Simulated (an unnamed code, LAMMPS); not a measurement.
# What went wrong? liquid 65SiO2-11Li2O-11Na2O-14SrO (mol %) at 2000 K (106 atoms)

Program: the unnamed code. The cell: 24 Si, 8 Li, 8 Na, 5 Sr and 61 O.

File input.yaml:

```yaml
crystal:
  lattice:
    - [11.3093, 0.0, 0.0]
    - [0.0, 11.3093, 0.0]
    - [0.0, 0.0, 11.3093]
  atoms:
    - { symbol: SIx, position: [0.84231, 0.14193, 0.18428] }
    - { symbol: Si, position: [0.0891, 0.98231, 0.34693] }
    - { symbol: Si, position: [0.17727, 0.34857, 0.97639] }
    - { symbol: Si, position: [0.90037, 0.7533, 0.10806] }
    - { symbol: Si, position: [0.81646, 0.90668, 0.30709] }
    - { symbol: Si, position: [0.53768, 0.4396, 0.62784] }
    - { symbol: Si, position: [0.825, 0.96305, 0.54623] }
    - { symbol: Si, position: [0.2988, 0.94485, 0.65929] }
    - { symbol: Si, position: [0.98003, 0.12444, 0.94444] }
    - { symbol: Si, position: [0.46794, 0.78088, 0.3105] }
    - { symbol: Si, position: [0.73827, 0.35102, 0.80715] }
    - { symbol: Si, position: [0.02369, 0.99408, 0.70517] }
    - { symbol: Si, position: [0.58603, 0.6967, 0.55809] }
    - { symbol: Si, position: [0.02792, 0.23278, 0.38016] }
    - { symbol: Si, position: [0.24148, 0.76584, 0.43165] }
    - { symbol: Si, position: [0.07909, 0.56352, 0.5217] }
    - { symbol: Si, position: [0.41851, 0.39858, 0.89628] }
    - { symbol: Si, position: [0.42572, 0.92795, 0.89193] }
    [... 82 atom lines left out ...]
    - { symbol: O, position: [0.22364, 0.83596, 0.07934] }
    - { symbol: O, position: [0.79373, 0.01713, 0.22952] }
    - { symbol: O, position: [0.46337, 0.81368, 0.94602] }
    - { symbol: O, position: [0.93457, 0.67593, 0.78839] }
    - { symbol: O, position: [0.8583, 0.12781, 0.03024] }
    - { symbol: O, position: [0.27352, 0.48122, 0.23708] }
kpoints:
  mp_grid: { grid: [1, 1, 1] }
hamiltonian:
  xc: pbe
scf:
  occupations: { method: fixed }
  max_iter: 60
output:
  forces: true
```

Run with:

```console
dft run input.yaml --threads 4 --pin off --max-ram 8192MiB --backend cpu --events-out ev --progress --plain --runs-dir out
```

The log of the run:

```text
Error: YAML parse error: error: line 7 column 17: `SIx` is not an element symbol (H … Og, case-exact)
 --> <input>:7:17
  |
5 |     - [0.0, 0.0, 11.3093]
6 |   atoms:
7 |     - { symbol: SIx, position: [0.84231, 0.14193, 0.18428] }
  |                 ^ `SIx` is not an element symbol (H … Og, case-exact)
8 |     - { symbol: Si, position: [0.0891, 0.98231, 0.34693] }
9 |     - { symbol: Si, position: [0.17727, 0.34857, 0.97639] }
  |
```

Run time: 0.02 s. Hardware: 4 threads of Arm Neoverse V1, shared host; peak memory 0.02 GiB.

What is at fault here, and what would mend it?

An unknown element: crystal.atoms[0].symbol = "SIx".

The fix is to type the element's symbol rightly.

The program refused it before any cycle.

[Logs are printed without paths, hosts, clocks, repeated set-up lines and the standing remarks that a program may print on its own settings, such as how far it seeks lower states.]

[Hosts, paths, dates, database ids (printed as entryN), source tags and the programs' standing remarks are cut or masked in the printed files.]
